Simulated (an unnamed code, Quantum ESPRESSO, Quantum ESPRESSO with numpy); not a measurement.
# MgH2 (invented, CdI2 type): band edges in two programs, part 2 of 4

Wanted: the same band-edge quantities of MgH2 (invented, CdI2 type) from two programs at one cell.

Quantum ESPRESSO 7.5 and the unnamed code; DFT LDA, scalar-relativistic, plane waves, GBRV ultrasoft pseudopotentials (the session's first sound run).

So far, gap on the ground-state mesh (eV): step 2 (ground state, Quantum ESPRESSO) 3.65.

### Step 3. Bands over the whole zone, Quantum ESPRESSO

Transport needs the bands over the whole zone. They are solved at fixed density on 18×18×10 points, with empty bands.

Input file nscf.in:

```
&CONTROL
  verbosity = 'high'
  calculation = 'nscf'
  prefix      = 'x'
  outdir      = './tmp'
  pseudo_dir  = './pseudo'
/
&SYSTEM
  nbnd = 15
  ibrav       = 0
  nat         = 3
  ntyp        = 2
  ecutwfc     = 45.0
  ecutrho     = 270.0
  occupations = 'fixed'
/
&ELECTRONS
  diago_full_acc = .true.
  diago_thr_init = 1.0d-9
  conv_thr         = 1.0d-12
  mixing_beta      = 0.7
  electron_maxstep = 100
/
ATOMIC_SPECIES
 Mg     24.3050  Mg.upf
 H       1.0080  H.upf
CELL_PARAMETERS angstrom
     2.967122935    0.000000000    0.000000000
    -1.483561467    2.569603838    0.000000000
     0.000000000    0.000000000    4.183560122
ATOMIC_POSITIONS crystal
 Mg     0.000000000   0.000000000   0.000000000
 H      0.333333333   0.666666667   0.223590571
 H      0.666666667   0.333333333   0.776409429
K_POINTS automatic
 18 18 10 0 0 0
```

Run with:

```console
$ OMP_NUM_THREADS=1 mpirun -n 4 pw.x -nk 4 -in nscf.in > nscf.out
```

The program printed:

```text
[banner, memory and clock lines left out]
Program PWSCF v.7.5

     Atomic positions and unit cell read from directory:
     ./tmp/x.save/

     Message from routine setup:
     using ibrav=0 with symmetry is DISCOURAGED, use correct ibrav instead

     G-vector sticks info

     bravais-lattice index     =            0
     lattice parameter (alat)  =       5.6070  a.u.
     unit-cell volume          =     215.2506 (a.u.)^3
     number of atoms/cell      =            3
     number of atomic types    =            2
     number of electrons       =        12.00
     number of Kohn-Sham states=           15
     kinetic-energy cutoff     =      45.0000  Ry
     charge density cutoff     =     270.0000  Ry
     Exchange-correlation=  SLA  PZ   NOGX NOGC
                           (   1   1   0   0   0   0   0)

     celldm(1)=   5.607050  celldm(2)=   0.000000  celldm(3)=   0.000000
     celldm(4)=   0.000000  celldm(5)=   0.000000  celldm(6)=   0.000000

     crystal axes: (cart. coord. in units of alat)
               a(1) = (   1.000000   0.000000   0.000000 )
               a(2) = (  -0.500000   0.866025   0.000000 )
               a(3) = (   0.000000   0.000000   1.409972 )

     reciprocal axes: (cart. coord. in units 2 pi/alat)
               b(1) = (  1.000000  0.577350 -0.000000 )
               b(2) = (  0.000000  1.154701  0.000000 )
               b(3) = (  0.000000 -0.000000  0.709234 )

     PseudoPot. # 1 for Mg read from file:
     ./pseudo/Mg.upf
     Pseudo is Ultrasoft, Zval = 10.0
     Using radial grid of  821 points,  7 beta functions with:
                l(1) =   0
                l(2) =   0
                l(3) =   0
                l(4) =   1
                l(5) =   1
                l(6) =   2
                l(7) =   2
     Q(r) pseudized with  8 coefficients,  rinner =    1.200   1.200   1.200
                                                       1.200   1.200

     PseudoPot. # 2 for H  read from file:
     ./pseudo/H.upf
     Pseudo is Ultrasoft, Zval =  1.0
     Using radial grid of  615 points,  2 beta functions with:
                l(1) =   0
                l(2) =   0
     Q(r) pseudized with  8 coefficients,  rinner =    0.700

     atomic species   valence    mass     pseudopotential
     Mg               10.00    24.30500     Mg( 1.00)
     H                 1.00     1.00800     H ( 1.00)

     12 Sym. Ops., with inversion, found

   Cartesian axes

     site n.     atom                  positions (alat units)
         1        Mg     tau(   1) = (   0.0000000   0.0000000   0.0000000  )
         2        H      tau(   2) = (  -0.0000000   0.5773503   0.3152564  )
         3        H      tau(   3) = (   0.5000000   0.2886751   1.0947155  )

   Crystallographic axes

     site n.     atom                  positions (cryst. coord.)
         1        Mg     tau(   1) = (  0.0000000  0.0000000  0.0000000  )
         2        H      tau(   2) = (  0.3333333  0.6666667  0.2235906  )
         3        H      tau(   3) = (  0.6666667  0.3333333  0.7764094  )

     number of k points=   330
                       cart. coord. in units 2pi/alat
        k(    1) = (   0.0000000   0.0000000   0.0000000), wk =   0.0006173
        k(    2) = (   0.0000000   0.0000000   0.0709234), wk =   0.0012346
        k(    3) = (   0.0000000   0.0000000   0.1418468), wk =   0.0012346
        k(    4) = (   0.0000000   0.0000000   0.2127702), wk =   0.0012346
        k(    5) = (   0.0000000   0.0000000   0.2836936), wk =   0.0012346
        k(    6) = (   0.0000000   0.0000000  -0.3546170), wk =   0.0006173
        [...]

                       cryst. coord.
        k(    1) = (   0.0000000   0.0000000   0.0000000), wk =   0.0006173
        k(    2) = (   0.0000000   0.0000000   0.1000000), wk =   0.0012346
        k(    3) = (   0.0000000   0.0000000   0.2000000), wk =   0.0012346
        k(    4) = (   0.0000000   0.0000000   0.3000000), wk =   0.0012346
        k(    5) = (   0.0000000   0.0000000   0.4000000), wk =   0.0012346
        k(    6) = (   0.0000000   0.0000000  -0.5000000), wk =   0.0006173
        [...]

     Dense  grid:    16187 G-vectors     FFT dimensions: (  30,  30,  45)

     Smooth grid:     8763 G-vectors     FFT dimensions: (  24,  24,  36)

     The potential is recalculated from file :
     ./tmp/x.save/charge-density

     Starting wfcs are    7 randomized atomic wfcs +    8 random wfcs

     Band Structure Calculation
     Davidson diagonalization with overlap

     Computing kpt #:     1  of    83 on this pool

     Computing kpt #:     2  of    83 on this pool

     Computing kpt #:     3  of    83 on this pool

     Computing kpt #:     4  of    83 on this pool

     Computing kpt #:     5  of    83 on this pool

     Computing kpt #:     6  of    83 on this pool

     Computing kpt #:     7  of    83 on this pool

     Computing kpt #:     8  of    83 on this pool

     Computing kpt #:     9  of    83 on this pool

     Computing kpt #:    10  of    83 on this pool

     Computing kpt #:    11  of    83 on this pool

     Computing kpt #:    12  of    83 on this pool

     Computing kpt #:    13  of    83 on this pool

     Computing kpt #:    14  of    83 on this pool

     Computing kpt #:    15  of    83 on this pool

     Computing kpt #:    16  of    83 on this pool

[...]
Computing kpt #:    76  of    83 on this pool

     Computing kpt #:    77  of    83 on this pool

     Computing kpt #:    78  of    83 on this pool

     Computing kpt #:    79  of    83 on this pool

     Computing kpt #:    80  of    83 on this pool

     Computing kpt #:    81  of    83 on this pool

     Computing kpt #:    82  of    83 on this pool

     Computing kpt #:    83  of    83 on this pool

     ethr =  1.00E-09,  avg # of iterations = 23.2

     End of band structure calculation

          k = 0.0000 0.0000 0.0000 (  1079 PWs)   bands (ev):

   -71.7222 -39.1774 -39.1254 -39.1254  -5.4138   0.7236   6.4149  14.3362
    15.9635  15.9635  16.2104  18.3702  18.3702  22.4789  23.3173

          k = 0.0000 0.0000 0.0709 (  1085 PWs)   bands (ev):

   -71.7222 -39.1775 -39.1254 -39.1254  -5.3525   0.4262   6.8442  14.3798
    15.9997  15.9997  16.1570  18.4217  18.4217  22.0730  23.0780

          k = 0.0000 0.0000 0.1418 (  1091 PWs)   bands (ev):

   -71.7222 -39.1777 -39.1254 -39.1254  -5.1760  -0.2573   7.9195  14.4667
    16.0224  16.0989  16.0989  18.5713  18.5713  21.0896  22.5087

          k = 0.0000 0.0000 0.2128 (  1067 PWs)   bands (ev):

   -71.7222 -39.1778 -39.1254 -39.1254  -4.9133  -1.0142   9.3129  14.3898
    15.9734  16.2314  16.2314  18.7991  18.7991  19.7702  21.8548

     [... levels at further points cut ...]
          k =-0.2778 0.5453-0.2837 (  1103 PWs)   bands (ev):

   -71.7154 -39.1729 -39.1683 -39.1610  -0.2337   0.3770   6.1509   7.0191
     7.3587   8.9074  18.1964  19.3643  20.8456  22.4023  23.4018

     highest occupied, lowest unoccupied level (ev):     1.3495    4.8561

     XML data file, pseudopotentials, collected wavefunctions
```

Hardware: 4 MPI ranks of Intel Xeon Platinum 8488C (Sapphire Rapids), shared host.

Numbers from this step:

| Property | Result |
| --- | --- |
| gap on the band mesh | 3.507 eV |

### Step 4. Effective masses, Quantum ESPRESSO

Central differences along 13 directions give the curvature at each extremum. Two step lengths are used, which the caption names.

bands.in, as its differences from nscf.in of step 3:

```diff
@@ -2,3 +2,3 @@
   verbosity = 'high'
-  calculation = 'nscf'
+  calculation = 'bands'
   prefix      = 'x'
@@ -34,3 +34,12 @@
  H      0.666666667   0.333333333   0.776409429
-K_POINTS automatic
- 18 18 10 0 0 0
+K_POINTS crystal
+ 159
+   0.000000000  0.446057312 -0.386753059 1
+   0.018889291  0.436612666 -0.386753059 1
+   0.000000000  0.462415918 -0.386753059 1
+   0.000000000  0.446057312 -0.360119688 1
+   0.013356746  0.450946220 -0.386753059 1
+   0.013356746  0.427811657 -0.386753059 1
+   0.013356746  0.439378939 -0.367920422 1
+   0.013356746  0.439378939 -0.405585696 1
+      [... 151 more points cut here ...]
```

Run with:

```console
$ OMP_NUM_THREADS=1 mpirun -n 4 pw.x -nk 4 -in bands.in > bands.out
```

The program printed:

```text
[banner, memory and clock lines left out]
Program PWSCF v.7.5

     Atomic positions and unit cell read from directory:
     ./tmp/x.save/

     Message from routine setup:
     using ibrav=0 with symmetry is DISCOURAGED, use correct ibrav instead

     G-vector sticks info

     bravais-lattice index     =            0
     lattice parameter (alat)  =       5.6070  a.u.
     unit-cell volume          =     215.2506 (a.u.)^3
     number of atoms/cell      =            3
     number of atomic types    =            2
     number of electrons       =        12.00
     number of Kohn-Sham states=           15
     kinetic-energy cutoff     =      45.0000  Ry
     charge density cutoff     =     270.0000  Ry
     Exchange-correlation=  SLA  PZ   NOGX NOGC
                           (   1   1   0   0   0   0   0)

     celldm(1)=   5.607050  celldm(2)=   0.000000  celldm(3)=   0.000000
     celldm(4)=   0.000000  celldm(5)=   0.000000  celldm(6)=   0.000000

     crystal axes: (cart. coord. in units of alat)
               a(1) = (   1.000000   0.000000   0.000000 )
               a(2) = (  -0.500000   0.866025   0.000000 )
               a(3) = (   0.000000   0.000000   1.409972 )

     reciprocal axes: (cart. coord. in units 2 pi/alat)
               b(1) = (  1.000000  0.577350 -0.000000 )
               b(2) = (  0.000000  1.154701  0.000000 )
               b(3) = (  0.000000 -0.000000  0.709234 )

     PseudoPot. # 1 for Mg read from file:
     ./pseudo/Mg.upf
     Pseudo is Ultrasoft, Zval = 10.0
     Using radial grid of  821 points,  7 beta functions with:
                l(1) =   0
                l(2) =   0
                l(3) =   0
                l(4) =   1
                l(5) =   1
                l(6) =   2
                l(7) =   2
     Q(r) pseudized with  8 coefficients,  rinner =    1.200   1.200   1.200
                                                       1.200   1.200

     PseudoPot. # 2 for H  read from file:
     ./pseudo/H.upf
     Pseudo is Ultrasoft, Zval =  1.0
     Using radial grid of  615 points,  2 beta functions with:
                l(1) =   0
                l(2) =   0
     Q(r) pseudized with  8 coefficients,  rinner =    0.700

     atomic species   valence    mass     pseudopotential
     Mg               10.00    24.30500     Mg( 1.00)
     H                 1.00     1.00800     H ( 1.00)

     12 Sym. Ops., with inversion, found

   Cartesian axes

     site n.     atom                  positions (alat units)
         1        Mg     tau(   1) = (   0.0000000   0.0000000   0.0000000  )
         2        H      tau(   2) = (  -0.0000000   0.5773503   0.3152564  )
         3        H      tau(   3) = (   0.5000000   0.2886751   1.0947155  )

   Crystallographic axes

     site n.     atom                  positions (cryst. coord.)
         1        Mg     tau(   1) = (  0.0000000  0.0000000  0.0000000  )
         2        H      tau(   2) = (  0.3333333  0.6666667  0.2235906  )
         3        H      tau(   3) = (  0.6666667  0.3333333  0.7764094  )

     number of k points=   159
                       cart. coord. in units 2pi/alat
        k(    1) = (   0.0000000   0.5150626  -0.2742984), wk =   0.0125786
        k(    2) = (   0.0188893   0.5150626  -0.2742984), wk =   0.0125786
        k(    3) = (   0.0000000   0.5339519  -0.2742984), wk =   0.0125786
        k(    4) = (   0.0000000   0.5150626  -0.2554091), wk =   0.0125786
        k(    5) = (   0.0133567   0.5284194  -0.2742984), wk =   0.0125786
        k(    6) = (   0.0133567   0.5017059  -0.2742984), wk =   0.0125786
        [...]

                       cryst. coord.
        k(    1) = (   0.0000000   0.4460573  -0.3867531), wk =   0.0125786
        k(    2) = (   0.0188893   0.4366127  -0.3867531), wk =   0.0125786
        k(    3) = (   0.0000000   0.4624159  -0.3867531), wk =   0.0125786
        k(    4) = (   0.0000000   0.4460573  -0.3601197), wk =   0.0125786
        k(    5) = (   0.0133567   0.4509462  -0.3867531), wk =   0.0125786
        k(    6) = (   0.0133567   0.4278117  -0.3867531), wk =   0.0125786
        [...]

     Dense  grid:    16187 G-vectors     FFT dimensions: (  30,  30,  45)

     Smooth grid:     8763 G-vectors     FFT dimensions: (  24,  24,  36)

     The potential is recalculated from file :
     ./tmp/x.save/charge-density

     Starting wfcs are    7 randomized atomic wfcs +    8 random wfcs

     Band Structure Calculation
     Davidson diagonalization with overlap

     Computing kpt #:     1  of    40 on this pool

     Computing kpt #:     2  of    40 on this pool

     Computing kpt #:     3  of    40 on this pool

     Computing kpt #:     4  of    40 on this pool

     Computing kpt #:     5  of    40 on this pool

     Computing kpt #:     6  of    40 on this pool

     Computing kpt #:     7  of    40 on this pool

     Computing kpt #:     8  of    40 on this pool

     Computing kpt #:     9  of    40 on this pool

     Computing kpt #:    10  of    40 on this pool

     Computing kpt #:    11  of    40 on this pool

     Computing kpt #:    12  of    40 on this pool

     Computing kpt #:    13  of    40 on this pool

     Computing kpt #:    14  of    40 on this pool

     Computing kpt #:    15  of    40 on this pool

     Computing kpt #:    16  of    40 on this pool

[...]
Computing kpt #:    33  of    40 on this pool

     Computing kpt #:    34  of    40 on this pool

     Computing kpt #:    35  of    40 on this pool

     Computing kpt #:    36  of    40 on this pool

     Computing kpt #:    37  of    40 on this pool

     Computing kpt #:    38  of    40 on this pool

     Computing kpt #:    39  of    40 on this pool

     Computing kpt #:    40  of    40 on this pool

     ethr =  1.00E-09,  avg # of iterations = 20.0

     End of band structure calculation

          k = 0.0000 0.5151-0.2743 (  1093 PWs)   bands (ev):

   -71.7162 -39.1842 -39.1695 -39.1393  -1.2394   0.3304   4.8533   6.6200
    12.9568  13.2223  14.7910  16.4045  16.7533  20.0633  22.7896

          k = 0.0189 0.5151-0.2743 (  1091 PWs)   bands (ev):

   -71.7162 -39.1841 -39.1695 -39.1394  -1.2353   0.3324   4.8590   6.6250
    12.5805  13.5879  14.6653  16.4715  16.8377  20.0755  22.7993

          k = 0.0000 0.5340-0.2743 (  1093 PWs)   bands (ev):

   -71.7161 -39.1851 -39.1694 -39.1395  -1.0970   0.2925   4.8740   6.3864
    12.8825  13.1965  14.7939  16.3742  17.0333  19.7719  23.0399

          k = 0.0000 0.5151-0.2554 (  1093 PWs)   bands (ev):

   -71.7162 -39.1842 -39.1695 -39.1393  -1.2882   0.3581   4.8626   6.7935
    12.8145  13.1607  14.9506  16.2767  16.5491  19.5841  23.3978

     [... levels at further points cut ...]
          k = 0.2060 0.2981-0.0218 (  1094 PWs)   bands (ev):

   -71.7179 -39.1714 -39.1643 -39.1391  -3.4347   1.3451   7.8407   8.0033
     9.7635  13.1241  15.2998  17.9602  18.7574  19.6697  22.4226

     XML data file, pseudopotentials, collected wavefunctions
```

This step gave:

| Item | Value |
| --- | --- |
| gap | 3.488 eV |
| least direct gap at the extrema | 4.523 eV |

Principal masses from central differences at 0.008 and 0.03 1/Å; none where several bands meet, where no mass tensor could be fitted or where the gap at the point is too small for a parabola; 0.04 and 0.08 1/Å away from Γ, extrapolated to zero step, since the plane-wave count jumps with k. Band extrema:

| band | point | k1 | k2 | k3 | valleys in the zone | degeneracy | E - E_VBM (eV) | direct gap there (eV) | m1 (m_e) | m2 (m_e) | m3 (m_e) | DOS mass of one valley (m_e) | conductivity mass (m_e) | non-parabolicity (1/eV) |
| --- | --- | --- | --- | --- | --- | --- | --- | --- | --- | --- | --- | --- | --- | --- |
| conduction | (0,0.45,-0.39) | 0 | 0.4461 | -0.3868 | 6 | 1 | 3.488 | 4.523 | 0.271 | 0.735 | 1.06 | 0.597 | 0.501 | - |
| conduction | K | 0.3333 | 0.3333 | 0 | 2 | 1 | 4.089 | 5.597 | 0.401 | 0.401 | 1.04 | 0.551 | 0.505 | - |
| valence | Γ-K 0.55 | 0.1842 | 0.1849 | 0 | 6 | 1 | 0 | 6.527 | 0.588 | 0.868 | 3.41 | 1.2 | 0.954 | - |

Cartesian directions of the cell. Directional masses, by row:

```csv
band,point,branch from the edge,offset from the edge (eV),m along 100 (m_e),m along 010 (m_e),m along 001 (m_e),m along 110 (m_e),m along 101 (m_e),m along 011 (m_e),m along 111 (m_e)
conduction,"(0,0.45,-0.39)",1,0,1.06,0.282,0.666,0.446,0.82,0.325,0.423
conduction,K,1,0,0.401,0.401,1.04,0.401,0.579,0.579,0.504
valence,Γ-K 0.55,1,0,1.97,1.06,0.589,0.915,0.955,0.74,0.782
```

The refined gap is 3.488 eV, 165 meV under the value on the ground-state mesh, which misses an extremum.

### Step 5. Transport from the interpolated bands, Quantum ESPRESSO

Boltzmann transport with one relaxation time: doping only moves the chemical potential, and τ drops out of the Seebeck and Hall coefficients.

This step: DFT LDA, scalar-relativistic, plane waves, GBRV ultrasoft pseudopotentials (Quantum ESPRESSO with numpy post-processing).

This step gave:

* hole density-of-states mass at 300 K: 4.47 m_e, all valleys
* electron density-of-states mass at 300 K: 2 m_e, all valleys; rough where light
* gap used: 3.488 eV

Mean of the diagonal. Table of Seebeck coefficient by n-type doping:

| n-type doping (cm^-3) | 300 K (μV/K) | 600 K (μV/K) | 900 K (μV/K) |
| --- | --- | --- | --- |
| 1.0e17 | -776 | -866 | -919 |
| 1.0e18 | -577 | -668 | -721 |
| 3.0e18 | -483 | -573 | -626 |
| 1.0e19 | -380 | -470 | -523 |
| 3.0e19 | -288 | -376 | -428 |
| 1.0e20 | -192 | -275 | -326 |
| 3.0e20 | -116 | -188 | -236 |
| 1.0e21 | -57.1 | -107 | -146 |

Mean of the diagonal. The Seebeck coefficient by p-type doping:

```csv
p-type doping (cm^-3),300 K (μV/K),600 K (μV/K),900 K (μV/K)
1.0e17,892,969,1010
1.0e18,694,771,811
3.0e18,599,676,717
1.0e19,496,572,613
3.0e19,402,478,518
1.0e20,300,374,415
3.0e20,211,281,320
1.0e21,120,181,219
```

Settings: bands on 18×18×10 points, 1870 star functions (5 a point), sums on 96×96×55; no shift of the gap.

(Continued in part 3 of 4.)

[Launcher and loader lines and one remark on files are left out of these logs.]

[Logs are printed without paths, hosts, clocks, repeated set-up lines and the standing remarks that a program may print on its own settings, such as how far it seeks lower states.]

[Hosts, paths, dates, database ids (printed as entryN), source tags and the programs' standing remarks are cut or masked in the printed files.]
